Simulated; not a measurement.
## The 1T-BiTeI bilayer (AA) between two gates

Aim: screening and gap of the neutral 1T-BiTeI bilayer (AA) between oppositely charged gates.

Method: plane-wave DFT, PBE-D3(BJ), built-in PAW, in the first sound run; inputs show where later runs differ.

## 1. Starting point

The cell holds 6 atoms: 2 I, 2 Bi and 2 Te. Cell: a = 4.377 Å, b = 4.377 Å, c = 27.751 Å, α = 90.0°, β = 90.0°, γ = 120.0°. Regions: layer 1: 1T-BiTeI, 3 atoms (1 I, 1 Bi and 1 Te); layer 2: 1T-BiTeI, 3 atoms (1 I, 1 Bi and 1 Te). Vacuum lies along c.

Coordinates:

```cif
data_structure
_symmetry_space_group_name_H-M 'P 1'
_symmetry_Int_Tables_number 1
_cell_length_a 4.3772
_cell_length_b 4.3772
_cell_length_c 27.7513
_cell_angle_alpha 90.000
_cell_angle_beta 90.000
_cell_angle_gamma 120.000
_cell_volume 460.49
loop_
_atom_site_label
_atom_site_type_symbol
_atom_site_fract_x
_atom_site_fract_y
_atom_site_fract_z
_atom_site_occupancy
I1 I 0.66667 0.33333 0.32431 1
Bi2 Bi 0.00000 0.00000 0.38503 1
Te3 Te 0.33333 0.66667 0.44054 1
I4 I 0.66667 0.33333 0.55946 1
Bi5 Bi 0.00000 0.00000 0.62018 1
Te6 Te 0.33333 0.66667 0.67569 1
```

## 2. Relaxing the slab

The starting cell is a guess, so the in-plane lattice and the atoms are relaxed first, with the slab cut off from its images along the normal. The program lengthens the vector along the normal by itself, so c and the volume that it reports differ from the typed ones.

input.yaml reads:

```yaml
crystal:
  lattice:
    - [4.37725, 0.0, 0.0]
    - [-2.188625, 3.7908096987, 0.0]
    - [0.0, 0.0, 27.7512962771]
  atoms:
    - { symbol: I, position: [0.6666666667, 0.3333333333, 0.324309175] }
    - { symbol: Bi, position: [0.0, 0.0, 0.3850293142] }
    - { symbol: Te, position: [0.3333333333, 0.6666666667, 0.4405433179] }
    - { symbol: I, position: [0.6666666667, 0.3333333333, 0.5594566821] }
    - { symbol: Bi, position: [0.0, 0.0, 0.6201768213] }
    - { symbol: Te, position: [0.3333333333, 0.6666666667, 0.675690825] }
  periodic: [true, true, false]
kpoints:
  mp_grid: { grid: [12, 12, 1] }
hamiltonian:
  xc: pbe
  dispersion: d3bj
scf:
  occupations: { method: fermi_dirac, width: 0.05 }
  convergence: { dr2_threshold: 1.0e-09 }
relax:
  f_tol: 0.004
  max_steps: 90
  cell: {}
output:
  write_potential: true
  write_density: true
  volumetric_format: npy
```

Command:

```bash
dft run input.yaml --threads 4 --pin off --max-ram 6144MiB --backend cpu --events-out ev --progress --plain --runs-dir out
```

Numbers of over 12 decimals in the logs are rounded to 6 here.

The log of the run:

```text
Warning: crystal.periodic: the lattice vector that does not repeat stood 0.000° off the slab's normal, 27.751 Å along it as the deck builds it. The run solves the slab on a vector along the normal, 43.303 Å long, with every atom where it was (on the deck's vector they left 18.00 Å outside them, and the widest stretch free of ions among them is 3.30 Å). A fractional position that the run reports is one of the run's ce [...]
Warning: relax.cell: scf.convergence.dr2_threshold = 1e-9 eV is looser than the 1.53801313049e-10 eV advised for a relaxation that steers and ends on the stress (1e-10 eV for each atom of the cell: 6, times the square of relax.cell.stress_2d_tol = 0.05 N/m over 19.8 Å (the atoms' height at the walk's start and 5 Å past either face), 2.531e-2 GPa, over a crystal's default 0.05). What an SCF threshold leaves in a stress goes as its square root, and in the free energy as the threshold itself, and one threshold admits the most on a small cell: [figures from the program's tests cut] Set scf.convergence.dr2_threshold to 1.53801313049e-10 eV or tighter. [rest of the remark cut]
crystal.periodic: the lattice vector that does not repeat stood 0.000° off the slab's normal, 27.751 Å along it as the deck builds it. The run solves the slab on a vector along the normal, 43.303 Å long, with every atom where it was (on the deck's vector they left 18.00 Å outside them, and the widest stretch free of ions among them is 3.30 Å). A fractional position that the run reports is one of the run's cell, which [...]
Engine: dft, aarch64-unknown-linux-gnu
Pseudopotentials: kind: paw
Pseudopotential: I, paw, valence charge 17, recommended cutoff 420 eV (normal), I.paw
Pseudopotential: Bi, paw, valence charge 15, recommended cutoff 420 eV (normal), Bi.paw
Pseudopotential: Te, paw, valence charge 16, recommended cutoff 420 eV (normal), Te.paw
Functional definition: PBE
  parameter kappa = 0.804
  parameter beta = 0.066725
  exchange = pbe_x(kappa = kappa, mu = beta*pi^2/3)
  correlation = pbe_c(beta = beta)
Crystal: 6 atoms, lattice volume = 718.534 Å³
Basis set: ecut = 420 eV, 14155 PW (Γ), exchange–correlation on 60×60×600 points (8 copies of the dense FFT grid, shifted against one another)
Bands: 58, of which v1, the nominal top of the filled ones, is band 48 counted from 1 (47 counted from 0)
Symmetry: 6 space group operations
Space group: P3m1 (ITA 156), of the structure as read, at distance tolerance 9.0e-5 Å
k-points: 19 of 144 (time reversal used)
Non-local potential: I, projectors of the file, l = 0: 2, l = 1: 2, l = 2: 2, l = 3: 2
Non-local potential: Bi, projectors of the file, l = 0: 2, l = 1: 2, l = 2: 2, l = 3: 2
Non-local potential: Te, projectors of the file, l = 0: 2, l = 1: 2, l = 2: 2, l = 3: 2
PAW form: soft (Blöchl's): semilocal exchange-correlation on the pseudo side does not see the compensation charge
PAW one-centre angular grid: I, 590 points (default); XC on 64 Gauss nodes
PAW one-centre angular grid: Bi, 590 points (default); XC on 64 Gauss nodes
PAW one-centre angular grid: Te, 590 points (default); XC on 64 Gauss nodes
Initial density: superposition of atomic densities (neutral atoms: chi_scale 0, normalization atom), corrected by the library's trained network
Initial wavefunctions: pseudopotential atomic-orbital guess
Functional: x = pbe(κ = 0.804, μ = 0.219515), c = pbe(β = 0.066725)
SCF iter   1: F=—  HF=-53782.106015 eV  |F-HF|=—  |Δ(HF+E_count)|=         —  Δρ=1.30e-3  dr2=3.77e-1  ethr=1.77e-3  ⟨swp⟩=19.2  Hψ=7286  notcnv=0  defer=7
preconditioner: auto → Resta (q_TF=auto, 1.951 Å⁻¹)  ε∞=1.8  [insulator: Δε(μ)=0.743 eV  Ē_g=9.271 eV  σ=0.050 eV  W_gap=1.00  n_scr=116 (ndim 8)  ℏωp=8.3 eV  f_vac=0.691  D(μ)=0.00/eV (n_scr^D=0)  ε∞_Penn≈1.8  vacuum switching on, ρ_ref=6.2e-3 e/Å³]
SCF iter   2: F=—  HF=-53782.230943 eV  |F-HF|=—  |Δ(HF+E_count)|=   1.25e-1  Δρ=3.78e-3  dr2=1.93e0  ethr=3.93e-4  ⟨swp⟩=5.4  Hψ=2379  notcnv=0  defer=64  recentre
preconditioner: auto → LDOS  [insulator: Δε(μ)=0.402 eV  Ē_g=9.237 eV  σ=0.050 eV  W_gap=0.81  n_scr=116 (ndim 8)  ℏωp=8.3 eV  f_vac=0.691  D(μ)=0.27/eV (n_scr^D=2)  ε∞_Penn≈1.8  β→1.0]
SCF iter   3: F=—  HF=-53782.077745 eV  |F-HF|=—  |Δ(HF+E_count)|=   1.53e-1  Δρ=5.67e-4  dr2=5.64e-2  ethr=3.93e-4  ⟨swp⟩=5.2  Hψ=2342  notcnv=0  defer=57
SCF iter   4: F=—  HF=-53782.074211 eV  |F-HF|=—  |Δ(HF+E_count)|=   3.53e-3  Δρ=2.97e-4  dr2=7.81e-3  ethr=5.87e-5  ⟨swp⟩=2.4  Hψ=1538  notcnv=0  defer=62
SCF iter   5: F=—  HF=-53782.073730 eV  |F-HF|=—  |Δ(HF+E_count)|=   4.80e-4  Δρ=2.08e-4  dr2=2.50e-3  ethr=8.14e-6  ⟨swp⟩=2.3  Hψ=1395  notcnv=0  defer=62
SCF iter   6: F=—  HF=-53782.073621 eV  |F-HF|=—  |Δ(HF+E_count)|=   1.09e-4  Δρ=1.14e-4  dr2=7.76e-5  ethr=2.61e-6  ⟨swp⟩=2.3  Hψ=1244  notcnv=0  defer=62
SCF iter   7: F=—  HF=-53782.073734 eV  |F-HF|=—  |Δ(HF+E_count)|=   1.13e-4  Δρ=5.23e-5  dr2=3.66e-5  ethr=8.08e-8  ⟨swp⟩=3.0  Hψ=2334  notcnv=0  defer=62
SCF iter   8: F=—  HF=-53782.073726 eV  |F-HF|=—  |Δ(HF+E_count)|=   7.78e-6  Δρ=2.73e-5  dr2=1.19e-5  ethr=3.81e-8  ⟨swp⟩=2.7  Hψ=1796  notcnv=0  defer=62
SCF iter   9: F=—  HF=-53782.073723 eV  |F-HF|=—  |Δ(HF+E_count)|=   2.58e-6  Δρ=1.32e-5  dr2=2.14e-6  ethr=1.24e-8  ⟨swp⟩=2.9  Hψ=2231  notcnv=0  defer=62
SCF iter  10: F=—  HF=-53782.073807 eV  |F-HF|=—  |Δ(HF+E_count)|=   8.40e-5  Δρ=3.84e-6  dr2=1.26e-7  ethr=2.23e-9  ⟨swp⟩=2.9  Hψ=2182  notcnv=0  defer=62
SCF iter  11: F=—  HF=-53782.073807 eV  |F-HF|=—  |Δ(HF+E_count)|=   2.91e-8  Δρ=9.78e-7  dr2=1.99e-8  ethr=1.31e-10  ⟨swp⟩=3.0  Hψ=2193  notcnv=0  defer=62
SCF iter  12: F=-53782.073807 eV  HF=-53782.073807 eV  |F-HF|=5.03e-9  |Δ(HF+E_count)|=   2.84e-9  Δρ=3.47e-7  dr2=9.64e-10  ethr=1.04e-12  ⟨swp⟩=10.4  Hψ=8904  notcnv=0
SCF 1 converged in 12 iterations: F = -53782.073807 eV  dr2 = 9.64e-10
  greatest PAW one-centre occupation: 0.999 electrons in one spin orbital (limit 2), on the I atom at site 3 (counted from 0), in its partial waves of l = 2
relax step   1: F+E_penalty+E_count = -53782.07380724 eV  Δ(F+E_penalty+E_count) = +0.000e0 eV  max|allowed force component| = 1.884e0 eV/Å  Δτ_max = 0.0000 Å  P = +7.211 N/m  Ω = 718.534 Å³  fix = [c, alpha, beta]  reactions: c +0.000 N/m  (12 SCF iters, accepted)
Crystal: 6 atoms, lattice volume = 729.440 Å³
Basis set: ecut = 420 eV, 14323 PW (Γ), exchange–correlation on 60×60×600 points (8 copies of the dense FFT grid, shifted against one another)
Initial density: handed on by an earlier stage of this run
Initial wavefunctions: those handed on with the density
[...]
SCF iter   9: F=—  HF=-53782.950648 eV  |F-HF|=—  |Δ(HF+E_count)|=   8.45e-5  Δρ=5.64e-6  dr2=1.75e-7  ethr=2.11e-9  ⟨swp⟩=2.8  Hψ=1519  notcnv=0  defer=60
SCF iter  10: F=—  HF=-53782.950648 eV  |F-HF|=—  |Δ(HF+E_count)|=   1.74e-7  Δρ=1.49e-6  dr2=1.43e-8  ethr=1.82e-10  ⟨swp⟩=3.5  Hψ=2175  notcnv=0  defer=60
SCF iter  11: F=—  HF=-53782.950648 eV  |F-HF|=—  |Δ(HF+E_count)|=   3.01e-8  Δρ=4.65e-7  dr2=2.54e-9  ethr=1.49e-11  ⟨swp⟩=3.2  Hψ=1843  notcnv=0  defer=60
SCF iter  12: F=—  HF=-53782.950648 eV  |F-HF|=—  |Δ(HF+E_count)|=   4.07e-9  Δρ=2.84e-7  dr2=9.09e-9  ethr=1.04e-12  ⟨swp⟩=12.1  Hψ=7695  notcnv=0  recentre
SCF iter  13: F=-53782.950648 eV  HF=-53782.950648 eV  |F-HF|=1.96e-10  |Δ(HF+E_count)|=  6.55e-10  Δρ=1.12e-7  dr2=2.00e-10  ethr=1.04e-12  ⟨swp⟩=8.8  Hψ=6947  notcnv=0
SCF 3 converged in 13 iterations: F = -53782.950648 eV  dr2 = 2.00e-10
relax step   3: F+E_penalty+E_count = -53782.95064819 eV  Δ(F+E_penalty+E_count) = -9.377e-2 eV  max|allowed force component| = 1.409e-1 eV/Å  Δτ_max = 0.1930 Å  P = -0.168 N/m  Ω = 717.303 Å³  energy of the carried Pulay correction = +6.045e-5 eV  fix = [c, alpha, beta]  reactions: c -0.000 N/m  (13 SCF iters, accepted)
[...]
relax step   4: F+E_penalty+E_count = -53782.96100140 eV  Δ(F+E_penalty+E_count) = -1.035e-2 eV  max|allowed force component| = 3.276e-2 eV/Å  Δτ_max = 0.1022 Å  P = -0.161 N/m  Ω = 709.559 Å³  energy of the carried Pulay correction = +4.431e-4 eV  fix = [c, alpha, beta]  reactions: c -0.000 N/m  (12 SCF iters, accepted)
[...]
relax step   5: F+E_penalty+E_count = -53782.96156357 eV  Δ(F+E_penalty+E_count) = -5.622e-4 eV  max|allowed force component| = 1.033e-2 eV/Å  Δτ_max = 0.0182 Å  P = -0.056 N/m  Ω = 707.830 Å³  energy of the carried Pulay correction = +5.291e-4 eV  fix = [c, alpha, beta]  reactions: c -0.000 N/m  (10 SCF iters, accepted)
[...]
relax step   6: F+E_penalty+E_count = -53782.96163459 eV  Δ(F+E_penalty+E_count) = -7.102e-5 eV  max|allowed force component| = 1.721e-3 eV/Å  Δτ_max = 0.0035 Å  P = +0.003 N/m  Ω = 707.176 Å³  energy of the carried Pulay correction = +5.616e-4 eV  fix = [c, alpha, beta]  reactions: c +0.000 N/m  (9 SCF iters, accepted)
Initial wavefunctions: pseudopotential atomic-orbital guess (no wavefunctions were taken with the density)
iter 1 solved again at ethr=2.13e-6 eV; its pass at ethr=3.10e-3 eV (dr2=2.05e-3 eV) is discarded
SCF iter   1: F=—  HF=-53782.961033 eV  |F-HF|=—  |Δ(HF+E_count)|=         —  Δρ=1.00e-5  dr2=1.59e-7  ethr=2.13e-6  ⟨swp⟩=5.3  Hψ=10575  notcnv=0
eigensolver tolerance schedule: the retry pair's looser diagonalisation over-reported the residual by 12857.92 of it (diagonalisation noise at an unbounded share of the residual, at the tolerance the schedule requests for it); recorded, not acted on — ethr = c·dr2/N_el stays at c = 1.0e-1
preconditioner: auto → Resta (q_TF=auto, 1.956 Å⁻¹)  ε∞=1.9  [insulator: Δε(μ)=1.234 eV  Ē_g=8.818 eV  σ=0.050 eV  W_gap=1.00  n_scr=116 (ndim 8)  ℏωp=8.4 eV  f_vac=0.669  D(μ)=0.00/eV (n_scr^D=0)  ε∞_Penn≈1.9  vacuum switching on, ρ_ref=5.6e-3 e/Å³]
SCF iter   2: F=—  HF=-53782.961104 eV  |F-HF|=—  |Δ(HF+E_count)|=   7.13e-5  Δρ=4.30e-6  dr2=3.57e-8  ethr=1.66e-10  ⟨swp⟩=5.8  Hψ=3972  notcnv=0
SCF iter   3: F=—  HF=-53782.961104 eV  |F-HF|=—  |Δ(HF+E_count)|=   3.28e-8  Δρ=1.83e-6  dr2=1.06e-7  ethr=3.71e-11  ⟨swp⟩=2.9  Hψ=2170  notcnv=0
SCF iter   4: F=—  HF=-53782.961104 eV  |F-HF|=—  |Δ(HF+E_count)|=   1.04e-8  Δρ=1.35e-6  dr2=1.80e-7  ethr=3.71e-11  ⟨swp⟩=2.8  Hψ=1747  notcnv=0
SCF iter   5: F=—  HF=-53782.961104 eV  |F-HF|=—  |Δ(HF+E_count)|=   1.14e-8  Δρ=4.90e-7  dr2=8.25e-9  ethr=3.71e-11  ⟨swp⟩=2.1  Hψ=1306  notcnv=0
SCF iter   6: F=—  HF=-53782.961104 eV  |F-HF|=—  |Δ(HF+E_count)|=  2.18e-11  Δρ=2.67e-7  dr2=3.61e-9  ethr=8.59e-12  ⟨swp⟩=2.2  Hψ=1386  notcnv=0
SCF iter   7: F=-53782.961104 eV  HF=-53782.961104 eV  |F-HF|=5.09e-11  |Δ(HF+E_count)|=  5.82e-11  Δρ=9.57e-8  dr2=4.43e-11  ethr=1.04e-12  ⟨swp⟩=15.6  Hψ=8199  notcnv=0
SCF 7 converged in 7 iterations: F = -53782.961104 eV  dr2 = 4.43e-11
relax step   7: F+E_penalty+E_count = -53782.96110398 eV  Δ(F+E_penalty+E_count) = +5.306e-4 eV  max|allowed force component| = 1.732e-3 eV/Å  Δτ_max = 0.0000 Å  P = +0.002 N/m  Ω = 707.176 Å³  fix = [c, alpha, beta]  reactions: c +0.000 N/m  stress off target by 1.58e-3 N/m on what of the cell is left free  SCF on the basis re-selected at this cell (its energy is not comparable with the rows above)  (7 SCF iters)
basis re-selected at this cell: Δ(F+E_penalty+E_count) = +5.306e-4 eV, ΔP = -0.002 N/m vs the last step (what re-selecting the basis moved, of the pressure what is left beyond the Pulay correction that the steps carried, after the strain that the cell walked since its last selection, with what the two solves' SCF thresholds leave and, on support functions, any second-order correction that the steps lacked; it is no m [...]
SCF converged after 7 iterations
Free energy (F): -53782.961104 eV
Harris-Foulkes:  -53782.961104 eV  (|F-HF|=5.09e-11)
Internal energy: -53782.961104 eV  (E = F + TS)
E sigma→0 (E₀):  -53782.961104 eV
Entropy (-TS):   -0.000000 eV (-0.000 meV/atom)
Fermi energy:    -4.797413 eV
--- Per-component energies (eV) ---
  E_band       = -2768.122985
  E_kinetic    = 1339.815913
  E_local      = -337990.875711  (includes V_loc(G=0)·N_el)
  E_nonlocal   = 320.175492
  E_hartree    = 168239.547738
  E_xc         = -807.690743
  E_vxc        = -753.837353  (∫ρ·V_xc dr)
  E_paw        = -40281.296350  (= ΣΔE_a)
  E_vpaw       = -2162.496949  (= ΣTr[D̂ρ^β])
  E_aug_tail   = -0.001254  (compensation charges beyond the density's cutoff)
  E_ewald      = 155399.333355
  E_disp       = -1.969543  (pairwise vdW)
  E_smearing   = -0.000000  (= −TS)
  E_closure    = -0.000000  (closes the sum)
  Σ components = -53782.961104   (vs F -53782.961104, Δ=0.00e0)
--- Forces (eV/Å), atoms counted from 1 ---
  atom   1  I      0.00000000     0.00000000    -0.00141019
  atom   2  Bi     0.00000000     0.00000000     0.00100141
  atom   3  Te     0.00000000    -0.00000000     0.00010605
  atom   4  I      0.00000000     0.00000000    -0.00173147
  atom   5  Bi     0.00000000     0.00000000     0.00119908
  atom   6  Te    -0.00000000    -0.00000000     0.00083582
  max |Σ_I F_I| component: 6.97e-7 eV/Å
--- 2D stress c σ (N/m, compression-positive) ---
        0.001578      -0.000000       0.000000
       -0.000000       0.001578       0.000000
        0.000000       0.000000       0.000000
  P = ½ c Tr σ = 0.0016 N/m
--- Band table (eV; the first three rows and the last of 19) ---
  k-point 0: bands = [... 44 lower, -6.3544, -5.9328, -5.9328, -5.6578, -4.2406, -3.8513, -3.6830, -3.6830, ... 6 higher]
  k-point 1: bands = [... 44 lower, -6.3140, -5.9814, -5.9343, -5.4910, -4.0583, -3.6783, -3.5731, -3.5153, ... 6 higher]
  k-point 2: bands = [... 44 lower, -6.4040, -6.0055, -5.9761, -5.5470, -3.9293, -3.4020, -3.3216, -3.0928, ... 6 higher]
  k-point 18: bands = [... 44 lower, -6.6820, -6.6469, -6.5079, -6.0462, -3.3056, -2.7808, -2.4257, -2.3863, ... 6 higher]
  the weakly bound empty levels are not read free of the cell's end (no_gap_told)
--- Relaxed structure (6 steps of the walk, 6 accepted, 1 SCFs on fresh bases) ---
  F+E_penalty+E_count = -53782.96110398 eV   max|allowed force component| = 1.732e-3 eV/Å   (the final SCF, on the basis selected at the relaxed cell)
  cell:  # Å, volume = 707.1764 Å³
    - [4.342518, 0.0, 0]
    - [-2.171259, 3.760731, 0]
    - [0, 0, 43.302593]
  atoms:
    - { symbol: I, position: [0.666667, 0.333333, 0.196156] }
    - { symbol: Bi, position: [0, 0, 0.244253] }
    - { symbol: Te, position: [0.333333, 0.666667, 0.284202] }
    - { symbol: I, position: [0.666667, 0.333333, 0.355097] }
    - { symbol: Bi, position: [0, 0, 0.403164] }
    - { symbol: Te, position: [0.333333, 0.666667, 0.443072] }
```

Elapsed: 3.4 min, on 4 threads of Arm Neoverse V1, shared host; peak memory 1.6 GiB.

The steps of the relaxation:

| step | energy less that of the first step (eV) | largest force component (eV/Å) | volume (Å³) |
| --- | --- | --- | --- |
| 1 | 0.0000 | 1.8841 | 718.53 |
| 2 | -0.7831 | 0.5679 | 729.44 |
| 3 | -0.8768 | 0.1409 | 717.30 |
| 4 | -0.8872 | 0.0328 | 709.56 |
| 5 | -0.8878 | 0.0103 | 707.83 |
| 6 | -0.8878 | 0.0017 | 707.18 |
| 7* | -0.8873 | 0.0017 | 707.18 |

Relaxation steps marked * repeat the geometry before them on a plane-wave basis chosen anew for their cell, so energy and pressure can jump there.

The run keeps the 6 symmetry operations that it works with, so distortions that break them were not tested.

| cell as run | before | after | change |
| --- | --- | --- | --- |
| a (Å) | 4.377 | 4.343 | -0.8 % |
| b (Å) | 4.377 | 4.343 | -0.8 % |

The atoms that moved most (Å, along periodic axes as changes of fractional coordinates times the final cell, across vacuum about the mean position):

| atom | dx | dy | dz | length |
| --- | --- | --- | --- | --- |
| I1 | 0.000 | 0.000 | -0.506 | 0.506 |
| Te6 | 0.000 | 0.000 | 0.435 | 0.435 |
| Bi5 | 0.000 | 0.000 | 0.247 | 0.247 |
| I4 | 0.000 | 0.000 | -0.149 | 0.149 |
| Bi2 | 0.000 | 0.000 | -0.108 | 0.108 |
| Te3 | 0.000 | 0.000 | 0.081 | 0.081 |

Final coordinates:

```xyz
6
Lattice="4.3425 0.0000 0.0000 -2.1713 3.7607 0.0000 0.0000 0.0000 43.3026" Properties=species:S:1:pos:R:3
I     2.1713    1.2536    8.4941
Bi    0.0000    0.0000   10.5768
Te    0.0000    2.5072   12.3067
I     2.1713    1.2536   15.3766
Bi    0.0000    0.0000   17.4580
Te    0.0000    2.5072   19.1862
```

The lattice constant a goes from 4.377 to 4.343 Å.

[end of part 1 of 3]

[Logs are printed without paths, hosts, clocks, repeated set-up lines and the standing remarks that a program may print on its own settings, such as how far it seeks lower states.]

[Hosts, paths, dates, database ids (printed as entryN), source tags and the programs' standing remarks are cut or masked in the printed files.]

[Maps of the electrostatic potential energy from the program leave out the sawtooth potential of an applied field or a dipole correction, so their vacuum need not be flat; planar profiles and work functions include it.]
